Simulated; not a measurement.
**Quasiparticle gap of Cd5HgTe6 (zincblende [001] superlattice)**

Wanted: the gap of Cd5HgTe6 (zincblende [001] superlattice) with a many-body correction, and the time that it takes.

Main program and level: unnamed code; LDA, then G0W0 on it, plane waves, PAW.

### Step 1. Starting point

The cell holds 12 atoms: 5 Cd, 6 Te and 1 Hg. Cell: a = 4.539 Å, b = 4.539 Å, c = 19.205 Å, α = 90.0°, β = 90.0°, γ = 90.0°. It derives from CdTe. Regions: CdTe, 10 atoms (5 Cd and 5 Te); HgTe, 2 atoms (1 Hg and 1 Te). The structure's axis is c.

The structure was relaxed with LDA. The runs that relaxed it are not among those shown. Spin-orbit coupling is left out unless a step names it.

The logs state that the PAW files were generated under PBE.

### Step 2. The LDA band structure

Levels along a band path and on the mesh show where this functional puts the band edges.

This step: DFT, LDA, plane waves, PAW; PAW set soft_1.

Contents of input.yaml:

```yaml
crystal:
  lattice:
    - [4.5391567049, 0.0, 0.0]
    - [0.0, 4.539180888, 0.0]
    - [0.0, 0.0, 19.2049297626]
  atoms:
    - { symbol: Cd, position: [0.0, 0.0, 0.0418428906] }
    - { symbol: Te, position: [0.5, 0.0, 0.1251124843] }
    - { symbol: Cd, position: [0.5, 0.5, 0.2083540963] }
    - { symbol: Te, position: [0.0, 0.5, 0.2915825446] }
    - { symbol: Cd, position: [0.0, 0.0, 0.3748034052] }
    - { symbol: Te, position: [0.5, 0.0, 0.4580235604] }
    - { symbol: Cd, position: [0.5, 0.5, 0.541246708] }
    - { symbol: Te, position: [0.0, 0.5, 0.6244810746] }
    - { symbol: Cd, position: [0.0, 0.0, 0.7077387747] }
    - { symbol: Te, position: [0.5, 0.0, 0.7907620332] }
    - { symbol: Hg, position: [0.5, 0.5, 0.8747767848] }
    - { symbol: Te, position: [0.0, 0.5, 0.9588043292] }
kpoints:
  mp_grid: { grid: [6, 6, 2] }
  band_path:
    path:
      - [[0.0, 0.0, 0.0], [0.5, 0.0, 0.0], [0.5, 0.5, 0.0], [0.0, 0.5, 0.0], [0.0, 0.0, 0.0], [0.0, 0.0, 0.5], [0.5, 0.0, 0.5], [0.5, 0.5, 0.5], [0.0, 0.5, 0.5], [0.0, 0.0, 0.5]]
      - [[0.5, 0.0, 0.0], [0.5, 0.0, 0.5]]
      - [[0.0, 0.5, 0.0], [0.0, 0.5, 0.5]]
      - [[0.5, 0.5, 0.0], [0.5, 0.5, 0.5]]
    npoints: 10
hamiltonian:
  xc: lda
  pseudopotentials: { kind: paw, paw: { folder: soft_1 }, xc_functional: pbe }
scf:
  occupations: { method: fermi_dirac, width: 0.02 }
  n_extra_bands: 8
output:
  eigenvalues: true
  write_density: true
  write_potential: true
  elf: true
  volumetric_format: npy
```

On the command line:

```sh
dft run input.yaml --threads 3 --pin off --max-ram 92160MiB --backend cuda --events-out ev --progress --plain --runs-dir out --devices 1 --max-vram 13GiB
```

Numbers of over 12 decimals in the logs are rounded to 6 here.

Output:

```text
scf.n_extra_bands = 8 over 108 filled bands (N_el = 216.0): the run solves 116 bands
GPUs: using 1 of 1 available (devices: 1).
Engine: dft, x86_64-unknown-linux-gnu
Pseudopotentials: kind: paw
Pseudopotential: Cd, paw, valence charge 20, recommended cutoff 420 eV (normal), soft_1/Cd.paw
Pseudopotential: Te, paw, valence charge 16, recommended cutoff 420 eV (normal), soft_1/Te.paw
Pseudopotential: Hg, paw, valence charge 20, recommended cutoff 420 eV (normal), soft_1/Hg.paw
Functional definition: SPW92
  exchange = slater_x
  correlation = pw_c
device memory: the entry about to start is reckoned to put 7.3 GiB on a device that reports 32.0 GiB free (of which the cap on the GPU budget leaves the run 13.0 GiB)
GPU FFT provider: cuFFT
GPU libraries: cuBLAS 13.8.2, cuFFT 12.4.0, cuSOLVER 12.3.4
Crystal: 12 atoms, lattice volume = 395.699 Å³
Basis set: ecut = 420 eV, 7729 PW (Γ)
Bands: 116, of which v1, the nominal top of the filled ones, is band 108 counted from 1 (107 counted from 0)
Symmetry: 4 space group operations
Space group: Pmm2 (ITA 25), of the structure as read, at distance tolerance 7.3e-5 Å
k-points: 32 of 72
Non-local potential: Cd, projectors of the file, l = 0: 3, l = 1: 2, l = 2: 2, l = 3: 1
Non-local potential: Te, projectors of the file, l = 0: 2, l = 1: 2, l = 2: 2, l = 3: 1
Non-local potential: Hg, projectors of the file, l = 0: 3, l = 1: 2, l = 2: 2, l = 3: 1
PAW form: soft (Blöchl's): semilocal exchange-correlation on the pseudo side does not see the compensation charge
PAW frozen core: Cd, regenerated for the run's functional, and the local potential with it (the file was generated under x = pbe(κ = 0.804, μ = 0.219515), c = pbe(β = 0.066725))
PAW frozen core: Te, regenerated for the run's functional, and the local potential with it (the file was generated under x = pbe(κ = 0.804, μ = 0.219515), c = pbe(β = 0.066725))
PAW frozen core: Hg, regenerated for the run's functional, and the local potential with it (the file was generated under x = pbe(κ = 0.804, μ = 0.219515), c = pbe(β = 0.066725))
PAW one-centre angular grid: Cd, 590 points (default); XC on 64 Gauss nodes
PAW one-centre angular grid: Te, 590 points (default); XC on 64 Gauss nodes
PAW one-centre angular grid: Hg, 590 points (default); XC on 64 Gauss nodes
Initial density: superposition of atomic densities (chi_scale 0.1, normalization cell, long waves 48 % of neutral atoms (reshape's long-wave potential 1.48 eV rms, cloud 2.82 Å wide))
Initial wavefunctions: pseudopotential atomic-orbital guess
GPU buffer pool allocated for 138240 grid points (all kernels)
GPU transforms: local potential and band sums: pruned to the plane-wave sphere, on 32×32×135
Functional: x = slater, c = lda
SCF iter   1: F=—  HF=-95083.192779 eV  |F-HF|=—  |Δ(HF+E_count)|=         —  Δρ=2.61e-2  dr2=1.16e1  ethr=3.10e-3  ⟨swp⟩=6.8  Hψ=14744  notcnv=0
preconditioner: auto → LDOS  [insulator: Δε(μ)=0.168 eV  Ē_g=9.331 eV  σ=0.020 eV  W_gap=0.87  n_scr=102 (ndim 8)  ℏωp=19.4 eV  f_vac=0.147  D(μ)=1.31/eV (n_scr^D=4)  ε∞_Penn≈5.3  β→1.0]
SCF iter   2: F=—  HF=-95083.881450 eV  |F-HF|=—  |Δ(HF+E_count)|=   6.89e-1  Δρ=2.53e-2  dr2=2.99e1  ethr=3.10e-3  ⟨swp⟩=4.5  Hψ=7818  notcnv=0  defer=96  recentre
SCF iter   3: F=—  HF=-95081.544622 eV  |F-HF|=—  |Δ(HF+E_count)|=    2.34e0  Δρ=9.62e-3  dr2=1.87e0  ethr=3.10e-3  ⟨swp⟩=3.0  Hψ=6473  notcnv=0  defer=69
SCF iter   4: F=—  HF=-95081.273762 eV  |F-HF|=—  |Δ(HF+E_count)|=   2.71e-1  Δρ=2.83e-3  dr2=1.12e-1  ethr=8.65e-4  ⟨swp⟩=2.7  Hψ=4848  notcnv=0  defer=84
SCF iter   5: F=—  HF=-95081.255967 eV  |F-HF|=—  |Δ(HF+E_count)|=   1.78e-2  Δρ=9.32e-4  dr2=9.31e-3  ethr=5.21e-5  ⟨swp⟩=3.0  Hψ=9625  notcnv=0  defer=84
SCF iter   6: F=—  HF=-95081.256420 eV  |F-HF|=—  |Δ(HF+E_count)|=   4.53e-4  Δρ=3.75e-4  dr2=1.16e-3  ethr=4.31e-6  ⟨swp⟩=2.1  Hψ=5850  notcnv=0  defer=84
SCF iter   7: F=—  HF=-95081.257110 eV  |F-HF|=—  |Δ(HF+E_count)|=   6.90e-4  Δρ=1.46e-4  dr2=2.38e-4  ethr=5.38e-7  ⟨swp⟩=2.0  Hψ=5809  notcnv=0  defer=84
SCF iter   8: F=—  HF=-95081.253686 eV  |F-HF|=—  |Δ(HF+E_count)|=   3.42e-3  Δρ=4.20e-5  dr2=1.09e-5  ethr=1.10e-7  ⟨swp⟩=2.1  Hψ=5987  notcnv=0  defer=84
SCF iter   9: F=—  HF=-95081.258287 eV  |F-HF|=—  |Δ(HF+E_count)|=   4.60e-3  Δρ=1.62e-5  dr2=2.14e-6  ethr=5.06e-9  ⟨swp⟩=2.0  Hψ=6361  notcnv=0  defer=84
SCF iter  10: F=-95081.258286 eV  HF=-95081.258286 eV  |F-HF|=5.24e-8  |Δ(HF+E_count)|=   3.03e-7  Δρ=4.43e-6  dr2=7.93e-8  ethr=4.63e-11  ⟨swp⟩=9.7  Hψ=17862  notcnv=0
SCF 1 converged in 10 iterations: F = -95081.258286 eV  dr2 = 7.93e-8
  greatest PAW one-centre occupation: 1.001 electrons in one spin orbital (limit 2), on the Cd atom at site 8 (counted from 0), in its partial waves of l = 0
device memory: the entry about to start is reckoned to put 6.7 GiB on a device that reports 40.9 GiB free (of which the cap on the GPU budget leaves the run 13.0 GiB)
NSCF: frozen V_eff on 124 k-points
SCF converged after 10 iterations
Free energy (F): -95081.258286 eV
Harris-Foulkes:  -95081.258286 eV  (|F-HF|=5.24e-8)
Internal energy: -95081.258282 eV  (E = F + TS)
E sigma→0 (E₀):  -95081.258284 eV
Entropy (-TS):   -0.000005 eV (-0.000 meV/atom)
Fermi energy:    7.972102 eV
--- Per-component energies (eV) ---
  E_band       = -4709.094293
  E_kinetic    = 3825.426597
  E_local      = -33881.355001  (includes V_loc(G=0)·N_el)
  E_nonlocal   = 1157.638870
  E_hartree    = 15845.887066
  E_xc         = -1719.139806
  E_vxc        = -1845.582621  (∫ρ·V_xc dr)
  E_paw        = -56602.835273  (= ΣΔE_a)
  E_vpaw       = -5656.997179  (= ΣTr[D̂ρ^β])
  E_aug_tail   = 0.002102  (compensation charges beyond the density's cutoff)
  E_ewald      = -23715.363681
  E_core_change = 8.480845  (= ΣΔE_core)
  E_smearing   = -0.000005  (= −TS)
  E_closure    = -0.000000  (closes the sum)
  Σ components = -95081.258286   (vs F -95081.258286, Δ=0.00e0)
--- Band table (eV; the first three rows and the last of 32) ---
  k-point 0: bands = [... 104 lower, 7.1521, 7.7890, 7.7979, 7.7979, 8.1265, 9.8513, 10.1110, 10.1681, ... 4 higher]
  k-point 1: bands = [... 104 lower, 7.5057, 7.5057, 7.6618, 7.6619, 8.9206, 9.1947, 10.0414, 10.1660, ... 4 higher]
  k-point 2: bands = [... 104 lower, 7.1826, 7.2245, 7.3875, 7.7084, 9.2343, 9.7380, 9.9370, 10.3047, ... 4 higher]
  k-point 31: bands = [... 104 lower, 5.6298, 5.6316, 5.6319, 5.6472, 10.1587, 10.4447, 10.4448, 10.5516, ... 4 higher]
```

Elapsed: 41 s, on 1 × NVIDIA H100 80GB HBM3 (shared by 6 runs) with 3 threads of AMD EPYC 7R13 (Zen 3), shared host; peak memory 1.5 GiB; 93 s of CPU time.

This step gave:

```
filled bands         : 108
gap                  : 0.3286 eV
valence top at       : Γ
conduction bottom at : Γ
least direct gap     : 0.3286 eV
```

Over mesh and path the gap is 0.329 eV, direct, at k = Γ.

Electronic bands along the path, in eV, zero at the top of the highest nominally filled band:

| point | band 105 | band 106 | band 107 | band 108 | band 109 | band 110 | band 111 | band 112 |
| --- | --- | --- | --- | --- | --- | --- | --- | --- |
| Γ | -0.65 | -0.01 | 0.00 | 0.00 | 0.33 | 2.05 | 2.31 | 2.37 |
| halfway | -0.64 | -0.59 | -0.56 | -0.21 | 1.51 | 1.87 | 2.06 | 2.63 |
| X | -0.94 | -0.94 | -0.91 | -0.71 | 1.49 | 1.97 | 1.98 | 2.01 |
| halfway | -1.49 | -1.47 | -1.45 | -1.42 | 2.40 | 2.87 | 2.88 | 2.90 |
| S | -2.09 | -2.07 | -2.07 | -2.05 | 2.20 | 2.35 | 2.35 | 2.55 |
| halfway | -1.49 | -1.47 | -1.45 | -1.42 | 2.40 | 2.87 | 2.88 | 2.90 |
| Y | -0.94 | -0.94 | -0.91 | -0.71 | 1.49 | 1.97 | 1.98 | 2.01 |
| halfway | -0.64 | -0.59 | -0.56 | -0.21 | 1.51 | 1.87 | 2.06 | 2.63 |
| Γ | -0.65 | -0.01 | 0.00 | 0.00 | 0.33 | 2.05 | 2.31 | 2.37 |
| halfway | -0.45 | -0.40 | -0.05 | -0.05 | 0.72 | 1.77 | 2.26 | 2.39 |
| Z | -0.29 | -0.29 | -0.14 | -0.14 | 1.12 | 1.40 | 2.24 | 2.37 |
| halfway | -0.62 | -0.56 | -0.42 | -0.28 | 1.53 | 1.87 | 2.25 | 2.41 |
| U | -0.91 | -0.89 | -0.85 | -0.71 | 1.26 | 1.60 | 2.36 | 2.65 |
| halfway | -1.64 | -1.61 | -1.42 | -1.40 | 2.38 | 2.83 | 2.83 | 2.86 |
| R | -2.17 | -2.17 | -2.17 | -2.15 | 2.36 | 2.65 | 2.65 | 2.75 |
| halfway | -1.64 | -1.61 | -1.42 | -1.40 | 2.38 | 2.83 | 2.83 | 2.86 |
| T | -0.91 | -0.89 | -0.85 | -0.71 | 1.26 | 1.60 | 2.36 | 2.65 |
| halfway | -0.62 | -0.56 | -0.42 | -0.28 | 1.53 | 1.87 | 2.25 | 2.41 |
| Z | -0.29 | -0.29 | -0.14 | -0.14 | 1.12 | 1.40 | 2.24 | 2.37 |
| jump to X | -0.94 | -0.94 | -0.91 | -0.71 | 1.49 | 1.97 | 1.98 | 2.01 |
| halfway | -0.94 | -0.94 | -0.91 | -0.71 | 1.36 | 1.71 | 2.16 | 2.33 |
| U | -0.91 | -0.89 | -0.85 | -0.71 | 1.26 | 1.60 | 2.36 | 2.65 |
| jump to Y | -0.94 | -0.94 | -0.91 | -0.71 | 1.49 | 1.97 | 1.98 | 2.01 |
| halfway | -0.94 | -0.94 | -0.91 | -0.71 | 1.36 | 1.71 | 2.16 | 2.33 |
| T | -0.91 | -0.89 | -0.85 | -0.71 | 1.26 | 1.60 | 2.36 | 2.65 |
| jump to S | -2.09 | -2.07 | -2.07 | -2.05 | 2.20 | 2.35 | 2.35 | 2.55 |

Electrostatic potential energy in the ca plane at fractional y = 0.500, with atoms of Cd and Te and Hg within 0.2 Å of it. With pseudopotentials it is smooth inside the atoms' cores, unlike the true potential.

Values in eV, 7 rows by 16 columns, each cell a mean:
```
 11  -4  -9  -6  12  12  12   7 -12 -12  10  12  12  11 -10 -11
  6   4  -4   8  12  12   9   4  -2   2  12  12  11   4   2  -4
-14 -10   9  12  13  11  -4 -17   5  11  12  12   5 -24  -8  10
-21 -17  10  12  13  11 -10 -24   2  12  13  12   1 -28 -14  11
 -8  -5   8  11  12  12   0 -11   6  10  12  12   8 -16  -3   9
  9   3 -14   4  12  12  10   7  -9  -5  11  12  12   8  -1 -13
 12  -7   1  -8  12  12  12   6  -7 -10   9  12  13  11 -10  -2
```
Columns run along c (16.0 Å, from fractional 0.17 to 1.00 of the cell; values clipped at the 3rd and 97th percentile), rows up along a (4.5 Å). Atoms in or near the plane, at fractional coordinates: Cd at (0.21, 0.50), Te at (0.29, 0.00), Cd at (0.54, 0.50), Te at (0.62, 0.00), Hg at (0.87, 0.50), Te at (0.96, 0.00).

ELF in the ca plane at fractional y = 0.500, with atoms of Cd and Te and Hg within 0.2 Å of it. It is the smooth field of the valence electrons, not physical close to the nuclei.

Ten even steps from '0' (0.01) to '9' (0.91), each cell a mean:
```
56520000002565200356410000003664101366310000
66310000011366433566300000012466433565200000
64200000112235666664100000112236666653100001
42000001123322466531000001223322466531000012
10000011235642223210000011235642232100000012
00000011247963211000000011248953111000000012
00000011236853221100000011247852221000000012
21000001233432244320000011234432344320000012
53100001122223666653000001122224666642000002
65300000111256544565200000112356545664100001
56410000002465311466410000012565212466300000
46520000002564100256410000003663000356310000
```
Columns run along c (16.0 Å, from fractional 0.00 to 0.83 of the cell), rows up along a (4.5 Å). Atoms in or near the plane, at fractional coordinates: Cd at (0.21, 0.50), Te at (0.29, 0.00), Cd at (0.54, 0.50), Te at (0.62, 0.00).

[end of part 1 of 2]

[Paths, hosts, dates, memory and timing lines, banners, echoed tables and standing remarks are left out of the program output.]

[Logs are printed without paths, hosts, clocks, repeated set-up lines and the standing remarks that a program may print on its own settings, such as how far it seeks lower states.]

[Runs of the session that timed out or met a known fault of the program may be left out.]

[Cells called generated may have been cut or substituted from an entry of the Crystallography Open Database or the Materials Project.]

[Hosts, paths, dates, database ids (printed as entryN), source tags and the programs' standing remarks are cut or masked in the printed files.]

[Where an RPA ε∞ is given, it is that of the G0W0 mesh and is not shown converged in it. Names of k-points follow the symmetry that the program found, which can be lower than the space group named. Band edges on a path are those of the sampled points; other points can move an edge, and change direct to indirect where valleys lie close.]

[Hybrid gaps are those of their k-mesh and are not shown converged in it.]
